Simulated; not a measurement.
## 6-layer 1T-MgBr2 (AA) in a perpendicular field

Aim: how the 6-layer 1T-MgBr2 (AA) screens a field along its normal, and what the field does to its bands. A positive field points along +c.

Program: an electronic-structure code. Level of theory: plane-wave DFT, PBE-D3(BJ), built-in PAW. Results are calculated unless marked as measured.

Report form: the programs' logs are mostly left out.

## (1) Starting point

The cell holds 18 atoms: 12 Br and 6 Mg. Its edges and angles: a = 3.880 Å, b = 3.880 Å, c = 92.757 Å, α = 90.0°, β = 90.0°, γ = 120.0°. Regions: layer 1: 1T-MgBr2, 3 atoms (2 Br and 1 Mg); layer 2: 1T-MgBr2, 3 atoms (2 Br and 1 Mg); layer 3: 1T-MgBr2, 3 atoms (2 Br and 1 Mg); layer 4: 1T-MgBr2, 3 atoms (2 Br and 1 Mg); layer 5: 1T-MgBr2, 3 atoms (2 Br and 1 Mg); layer 6: 1T-MgBr2, 3 atoms (2 Br and 1 Mg). Vacuum lies along c.

## (2) Relaxation

The starting cell is a guess, so the in-plane lattice and the atoms are relaxed first, with the slab cut off from its images along the normal.

Contents of input.yaml:

```yaml
crystal:
  lattice:
    - [3.88, 0.0, 0.0]
    - [-1.94, 3.3601785667, 0.0]
    - [0.0, 0.0, 92.7572741766]
  atoms:
    - { symbol: Br, position: [0.6666666667, 0.3333333333, 0.3336665536] }
    - { symbol: Mg, position: [0.0, 0.0, 0.3470143605] }
    - { symbol: Br, position: [0.3333333333, 0.6666666667, 0.3603621674] }
    - { symbol: Br, position: [0.6666666667, 0.3333333333, 0.3948608094] }
    - { symbol: Mg, position: [0.0, 0.0, 0.4082086163] }
    - { symbol: Br, position: [0.3333333333, 0.6666666667, 0.4215564232] }
    - { symbol: Br, position: [0.6666666667, 0.3333333333, 0.4560550653] }
    - { symbol: Mg, position: [0.0, 0.0, 0.4694028721] }
    - { symbol: Br, position: [0.3333333333, 0.6666666667, 0.482750679] }
    - { symbol: Br, position: [0.6666666667, 0.3333333333, 0.517249321] }
    - { symbol: Mg, position: [0.0, 0.0, 0.5305971279] }
    - { symbol: Br, position: [0.3333333333, 0.6666666667, 0.5439449347] }
    - { symbol: Br, position: [0.6666666667, 0.3333333333, 0.5784435768] }
    - { symbol: Mg, position: [0.0, 0.0, 0.5917913837] }
    - { symbol: Br, position: [0.3333333333, 0.6666666667, 0.6051391906] }
    - { symbol: Br, position: [0.6666666667, 0.3333333333, 0.6396378326] }
    - { symbol: Mg, position: [0.0, 0.0, 0.6529856395] }
    - { symbol: Br, position: [0.3333333333, 0.6666666667, 0.6663334464] }
  periodic: [true, true, false]
kpoints:
  mp_grid: { grid: [12, 12, 1] }
hamiltonian:
  xc: pbe
  dispersion: d3bj
scf:
  occupations: { method: fermi_dirac, width: 0.05 }
  convergence: { dr2_threshold: 1.0e-09 }
relax:
  f_tol: 0.004
  max_steps: 90
  cell: {}
output:
  write_potential: true
  write_density: true
  volumetric_format: npy
```

Launch:

```bash
$ dft run input.yaml --threads 4 --pin off --max-ram 16384MiB --backend cpu --events-out ev --progress --plain --runs-dir out
```

Run time: 8 min. Hardware: 4 threads of Arm Neoverse V1, shared host; peak memory 3.3 GiB.

The steps of the relaxation:

```tsv
step	energy less that of the first step (eV)	largest force component (eV/Å)	volume (Å³)
1	0.0000	1.8053	1209.32
2	-2.1755	0.3700	1215.79
3	-2.2868	0.1864	1212.70
4	-2.3664	0.0714	1202.54
5	-2.4308	0.0653	1193.49
6	-2.4696	0.1230	1185.58
7	-2.5244	0.0304	1180.28
8	-2.5550	0.0531	1175.83
9	-2.5674	0.0625	1178.40
10	-2.5775	0.0459	1170.54
11	-2.5796	0.0279	1174.23
12	-2.5801	0.0011	1172.53
13*	-2.5791	0.0010	1172.53
```

Relaxation steps marked * repeat the geometry before them on a plane-wave basis chosen anew for their cell, so energy and pressure can jump there.

The run keeps the 12 symmetry operations that it works with, so distortions that break them were not tested.

```tsv
cell as run	before	after	change
a (Å)	3.880	3.821	-1.5 %
b (Å)	3.880	3.821	-1.5 %
```

The atoms that moved most (Å, along periodic axes as changes of fractional coordinates times the final cell, across vacuum about the mean position):

```tsv
atom	dx	dy	dz	length
Br1	0.000	0.000	-1.797	1.797
Br18	0.000	0.000	1.797	1.797
Mg2	0.000	0.000	-1.518	1.518
Mg17	0.000	0.000	1.518	1.518
Br3	0.000	0.000	-1.243	1.243
Br16	0.000	0.000	1.243	1.243
Br15	0.000	0.000	1.180	1.180
Br4	0.000	0.000	-1.180	1.180
```

Numbers from this step:

| Property | Result |
| --- | --- |
| gap on the k-mesh | 4.477 eV |

The lattice constant a goes from 3.880 to 3.821 Å.

## (3) Single point, field 0, start network

A sawtooth potential applies the field, turning back in the middle of the vacuum. With the dipole correction the typed value is the field outside the slab. The induced dipole is small, so the SCF threshold is tight.

The cell differs from the one that the last finished run ended in (c 92.757 → 52.451 Å).

Contents of input.yaml:

```yaml
crystal:
  lattice:
    - [3.8205276167, 0.0, 0.0]
    - [-1.9102638084, 3.308673972, 0.0]
    - [0.0, 0.0, 52.4508036284]
  atoms:
    - { symbol: Br, position: [0.6666666667, 0.3333333333, 0.1715893633] }
    - { symbol: Mg, position: [0.0, 0.0, 0.2005107269] }
    - { symbol: Br, position: [0.3333333333, 0.6666666667, 0.2293478731] }
    - { symbol: Br, position: [0.6666666667, 0.3333333333, 0.2915651261] }
    - { symbol: Mg, position: [0.0, 0.0, 0.3203786975] }
    - { symbol: Br, position: [0.3333333333, 0.6666666667, 0.3491937178] }
    - { symbol: Br, position: [0.6666666667, 0.3333333333, 0.411308217] }
    - { symbol: Mg, position: [0.0, 0.0, 0.4401195455] }
    - { symbol: Br, position: [0.3333333333, 0.6666666667, 0.4689280301] }
    - { symbol: Br, position: [0.6666666667, 0.3333333333, 0.5310719699] }
    - { symbol: Mg, position: [0.0, 0.0, 0.5598804545] }
    - { symbol: Br, position: [0.3333333333, 0.6666666667, 0.588691783] }
    - { symbol: Br, position: [0.6666666667, 0.3333333333, 0.6508062822] }
    - { symbol: Mg, position: [0.0, 0.0, 0.6796213025] }
    - { symbol: Br, position: [0.3333333333, 0.6666666667, 0.7084348739] }
    - { symbol: Br, position: [0.6666666667, 0.3333333333, 0.7706521269] }
    - { symbol: Mg, position: [0.0, 0.0, 0.7994892731] }
    - { symbol: Br, position: [0.3333333333, 0.6666666667, 0.8284106367] }
kpoints:
  mp_grid: { grid: [12, 12, 1] }
  band_path:
    path: [[0, 0, 0], [0.5, 0, 0], [0.33333333, 0.33333333, 0], [0, 0, 0]]
    npoints: 16
hamiltonian:
  xc: pbe
  dispersion: d3bj
scf:
  occupations: { method: fermi_dirac, width: 0.02585 }
  convergence: { dr2_threshold: 1.0e-10 }
efield:
  axis: 3
  dipole_correction: true
  ramp_position: 0.97
  ramp_width: 0.06
  amplitude: 0
output:
  dos: { projected: true, e_range: [-6, 5] }
  write_potential: true
  write_density: true
  volumetric_format: npy
  elf: true
```

It took 1.8 min on 4 threads; peak memory 2.8 GiB.

This step gave:

```
dipole along the normal            : 5.48e-7 e·Å
gap along the path                 : 4.472 eV
smallest direct gap along the path : 4.481 eV
ionisation energy, upper face      : 7.242 eV
electron affinity, upper face      : 2.769 eV
gap, the smaller of path and mesh  : 4.472 eV
```

The electron's electrostatic potential energy less the Fermi level oscillates, so the rows of the table below give means over windows of 6.26 Å about each position, cut where the curve ends. Its maxima inside the range that stand out by 2 % of the span (Å: eV): 10.5: -5.87, 13.7: 0.831, 16.8: -5.91, 20.0: 0.809, 23.0: -5.91, 26.2: 0.816, 29.4: -5.91, 32.5: 0.809, 35.7: -5.91, 38.8: 0.831, 42.0: -5.87. Its minima: 9.9: -6.13, 11.2: -6.17, 16.2: -6.17, 17.5: -6.18, 22.4: -6.18, 23.7: -6.18, 28.7: -6.18, 30.0: -6.18, 35.0: -6.18, 36.3: -6.17, 41.2: -6.17, 42.5: -6.13.

Running mean over a fixed 2.8 Å (it still follows the layers) of the planar mean; the ramp of the sawtooth is left out. Electron's electrostatic potential energy less the Fermi level against z; means over each step:

```tsv
z (Å)	electron's electrostatic potential energy less the Fermi level (eV)
6.92	1.64
13.18	-3.31
19.44	-3.33
25.70	-3.33
31.96	-3.33
38.22	-3.32
44.48	-0.207
```

The density of states has structure finer than the step of the table below, so its rows give means over 0.5 eV, whole bins alone (the curve runs from -6 to 4.2 eV). Peaks (eV: height): -5.37: 31.2, -5.04: 28.5, -3.13: 30.5, -2.97: 58.0, -2.77: 69.1, 3.90: 21.3.

The density of states by energy, zero at the Fermi level of the run, which the smearing sets inside the gap; means over each step:

```tsv
energy (eV)	density of states (states/eV a cell)
-5.5	18.1
-5.0	18.5
-4.5	9.09
-4.0	17.1
-3.5	24.1
-3.0	37.3
-2.5	20.7
-2.0	0
-1.5	0
-1.0	0
-0.5	0
0.0	0
0.5	0
1.0	0
1.5	0
2.0	0.00174
2.5	0.333
3.0	2.11
3.5	10.7
```

Projected DOS per atom over height of the atomic layer and energy from the Fermi level. Layers: Br Mg Br Br Mg Br Br Mg Br Br Mg Br Br Mg Br Br Mg Br from below.

Ten even steps from '_' (0.00 states/eV) to '@' (3.29 states/eV), each cell a mean:
```
__--____--____--____--____--____--__
__::____::____::____::____::____::__
____________________________________
____________________________________
____________________________________
____________________________________
____________________________________
____________________________________
____________________________________
____________________________________
____________________________________
____________________________________
____________________________________
____________________________________
++__++**__****__****__****__**++__++
@@__@@%%__%%%%__%%%%__%%%%__%%@@__@@
**__++**__**++__++++__++**__**++__**
==__====__====__====__====__====__==
::__::::__::::__::::__::::__::::__::
--__----__----__----__----__----__--
==..====..====..====..====..====..==
______..__....__....__....__..______
```
Columns: height of the atomic layer (Å) from 9 to 43.5 (not evenly spaced); rows upwards: energy from the Fermi level (eV) from -5.96 to 4.12.

Electronic bands along the path, in eV, zero at the Fermi level of the run, which the smearing sets inside the gap:

```tsv
point	band 69	band 70	band 71	band 72	band 73	band 74	band 75	band 76
Γ	-2.35	-2.34	-2.34	-2.27	2.21	2.34	2.55	2.81
halfway	-2.53	-2.51	-2.51	-2.46	3.60	3.65	3.73	3.80
M	-2.82	-2.78	-2.74	-2.72	3.05	3.05	3.07	3.10
halfway	-2.87	-2.82	-2.78	-2.77	3.64	3.64	3.65	3.68
K	-2.85	-2.85	-2.78	-2.78	3.65	3.75	3.91	4.09
halfway	-2.63	-2.56	-2.52	-2.51	4.05	4.06	4.08	4.11
Γ	-2.35	-2.34	-2.34	-2.27	2.21	2.34	2.55	2.81
```

Electrostatic potential energy in the ca plane at fractional y = 0.000, with atoms of Mg within 0.2 Å of it. With pseudopotentials it is smooth inside the atoms' cores, unlike the true potential.

Ten even steps from '0' (-35 eV) to '9' (7 eV), each cell a mean:
```
99999999999999999999985000479999999999850003
99999999999999999999987424789999999999875246
99999999999999999999988777889999999999888778
99999999999999999998888888888899999998888888
99999999999999999998889999988899999988889999
99999999999999999998889999988899999988889999
99999999999999999999888888888999999999888888
99999999999999999999988666789999999999887667
99999999999999999999986201589999999999862015
99999999999999999999974000378999999999850002
```
Columns run along c (16.0 Å, from fractional 0.03 to 0.34 of the cell; values clipped at the 3rd and 97th percentile), rows up along a (3.8 Å). Atoms in or near the plane, at fractional coordinates: Mg at (0.20, 0.00), Mg at (0.32, 0.00).

Valence density in the ca plane at fractional y = 0.000, with atoms of Mg within 0.2 Å of it. It is the smooth field of the valence electrons, not physical close to the nuclei.

Ten steps, logarithmic in the rise over the least value, from '0' (0 e/Å³) to '9' (26 e/Å³), each cell a mean:
```
00000000000000000000002687200000000000016873
00000000000000000000000232000000000000001321
00000000000000000000110000011000000001100000
00000000000000000001111000111110000011110001
00000000000000000011211000112110000112110001
00000000000000000011111000111110000011110001
00000000000000000001111000111100000011110000
00000000000000000000000011000000000000000110
00000000000000000000001465100000000000014651
00000000000000000000002798300000000000017983
```
Columns run along c (16.0 Å, from fractional 0.03 to 0.34 of the cell), rows up along a (3.8 Å). Atoms in or near the plane, at fractional coordinates: Mg at (0.20, 0.00), Mg at (0.32, 0.00).

ELF in the ca plane at fractional y = 0.000, with atoms of Mg within 0.2 Å of it. It is the smooth field of the valence electrons, not physical close to the nuclei.

Ten even steps from '0' (0.00) to '9' (0.80), each cell a mean:
```
00000000000000000000001444100000000000014442
00000000000000000012320131023210000123311320
00000000000000001356774101477652001467751003
00000000000000013689997313799984003799974126
00000000000000024799997313799995004899984126
00000000000000024789997313799985003899984126
00000000000000012478886212688873002688873115
00000000000000000134552000145431000245520001
00000000000000000001110344111100000011103441
00000000000000000000002424200000000000014343
```
Columns run along c (16.0 Å, from fractional 0.03 to 0.34 of the cell), rows up along a (3.8 Å). Atoms in or near the plane, at fractional coordinates: Mg at (0.20, 0.00), Mg at (0.32, 0.00).

The gap is 4.47 eV, with the valence edge 7.24 eV and the conduction edge 2.77 eV under the upper vacuum level.

## (4) Single point, field 0.1 V/Å

Edit input.yaml of step 3 so:

```diff
@@ -40,5 +40,4 @@
   ramp_width: 0.06
-  amplitude: 0
+  amplitude: 0.1
 output:
-  dos: { projected: true, e_range: [-6, 5] }
   write_potential: true
@@ -46,2 +45 @@
   volumetric_format: npy
-  elf: true
```

Elapsed: 1.8 min, on 4 threads; peak memory 2.4 GiB.

The dipole is 0.182 e·Å, and the gap 3.781 eV.

## (5) Single point, field -0.1 V/Å

Edit input.yaml of step 4 so:

```diff
@@ -40,3 +40,3 @@
   ramp_width: 0.06
-  amplitude: 0.1
+  amplitude: -0.1
 output:
```

It took 1.8 min on 4 threads; peak memory 2.4 GiB; 7.2 min of CPU time.

The dipole is -0.182 e·Å, and the gap 3.781 eV.

## (6) Single point, field 0.2 V/Å

Edit input.yaml of step 5 so:

```diff
@@ -40,3 +40,3 @@
   ramp_width: 0.06
-  amplitude: -0.1
+  amplitude: 0.2
 output:
```

Wall time 1.9 min (4 threads); peak memory 2.4 GiB; 7.5 min of CPU time.

The dipole is 0.363 e·Å, and the gap 2.837 eV.

## (7) Atoms held, field 0.3 V/Å

Edit input.yaml of step 6 so:

```diff
@@ -40,3 +40,3 @@
   ramp_width: 0.06
-  amplitude: 0.2
+  amplitude: 0.3
 output:
```

It took 2 min on 4 threads; peak memory 2.4 GiB; 7.8 min of CPU time.

The dipole is 0.545 e·Å, and the gap 1.849 eV.

## (8) Response, atoms held

This step: plane-wave DFT, PBE-D3(BJ), built-in PAW; response to a field along the normal, atoms held.

The dipoles give the slope, and the difference of two potentials shows where the field is screened.

Numbers from this step:

```
equivalent conductor thickness p/(ε₀AE) : 26.00 Å
distance between the outer atoms        : 34.45 Å
```

Table of dipole of the cell by applied field:

```tsv
applied field (V/Å)	dipole of the cell (e·Å)
-0.100	-0.182
0.000	5.5e-7
0.100	0.182
0.200	0.363
0.300	0.545
```

Local field over the applied field, running mean. From the potentials at -0.1 and 0.1 V/Å; running mean over 2.8 Å. Local field over applied field against z:

```tsv
z (Å)	local field over applied field
5	0.997
6	0.971
7	0.817
8	0.518
9	0.283
10	0.225
11	0.226
12	0.277
13	0.413
14	0.442
15	0.315
16	0.234
17	0.220
18	0.253
19	0.373
20	0.449
21	0.356
22	0.246
23	0.219
24	0.239
25	0.331
26	0.446
27	0.398
28	0.266
29	0.222
30	0.229
31	0.293
32	0.428
33	0.429
34	0.295
35	0.229
36	0.222
37	0.266
38	0.397
39	0.447
40	0.334
41	0.239
42	0.219
43	0.243
44	0.391
45	0.688
46	0.927
47	0.992
```

The induced electron density oscillates, so the rows of the table below give means over windows of 3.06 Å about each position, cut where the curve ends. Its maxima inside the range that stand out by 2 % of the span (Å: e/Å³ per V/Å): 8.0: 0.00365, 11.1: 0.00229, 14.3: 0.00308, 17.3: 0.00226, 20.7: 0.00324, 23.6: 0.00225, 27.0: 0.00324, 29.9: 0.00223, 33.2: 0.00323, 36.3: 0.00222, 39.5: 0.00322, 42.5: 0.00230. Its minima: 9.9: -0.00230, 13.0: -0.00322, 16.3: -0.00220, 19.2: -0.00323, 22.6: -0.00223, 25.5: -0.00324, 28.8: -0.00225, 31.6: -0.00306, 35.1: -0.00226, 38.0: -0.00325, 41.2: -0.00208, 44.4: -0.00365.

Electrons, planar mean, per unit field. The induced electron density by z; means over each step:

```tsv
z (Å)	induced electron density (e/Å³ per V/Å)
5.61	1.8e-4
8.67	0.00101
11.73	-5.0e-4
14.79	6.1e-4
17.85	-4.6e-4
20.91	5.8e-4
23.97	-4.2e-4
27.03	5.2e-4
30.09	-3.6e-4
33.15	4.2e-4
36.21	-2.8e-4
39.27	3.0e-4
42.33	-1.6e-4
45.39	-0.00144
```

The smaller of the gaps on the path and on the k-mesh, counted as 0 under 0.03 eV; in a wide-gap layer a fall can come from a state in the tilted vacuum. The gap by applied field:

```tsv
applied field (V/Å)	gap (eV)
-0.100	3.78
0.000	4.47
0.100	3.78
0.200	2.84
0.300	1.85
```

By hand: between -0.1 and 0.1 V/Å the dipole changes by 0.3633 e·Å, a slope of 1.816 e·Å²/V. A perfect conductor of thickness t has p = ε₀AEt, so t = 180.95 × 1.816 / 12.641 = 26.00 Å (e/ε₀ = 180.95 V·Å, A in Å²).

The induced dipole is that of a conductor 26.00 Å thick.

## (9) Summary of results

| Property | Result |
| --- | --- |
| gap without field | 4.47 eV |
| ionisation energy, upper face | 7.24 eV |
| electron affinity, upper face | 2.77 eV |
| equivalent conductor thickness, atoms held | 26.0 Å |

In words: The induced dipole equals that of a perfect conductor 26.00 Å thick, while the outer atoms lie 34.45 Å apart; an out-of-plane ε follows only once a thickness t is chosen, by 1 − 1/ε = 26.00 Å / t. The gap goes from 4.47 eV to 1.85 eV at 0.3 V/Å. In a field the lowest empty level of a wide-gap layer can be a state in the vacuum, whose place depends on the cell. With the field reversed the gap is 3.78 eV at -0.1 V/Å. Semilocal functionals give gaps that are too small, and excitons are not included. Atoms moved by up to 1.8 Å in the relaxation, so the end structure is to be read from its coordinates and not from the name. Spin-orbit coupling is left out.

[Logs are printed without paths, hosts, clocks, repeated set-up lines and the standing remarks that a program may print on its own settings, such as how far it seeks lower states.]

[Hosts, paths, dates, database ids (printed as entryN), source tags and the programs' standing remarks are cut or masked in the printed files.]

[Maps of the electrostatic potential energy from the program leave out the sawtooth potential of an applied field or a dipole correction, so their vacuum need not be flat; planar profiles and work functions include it.]
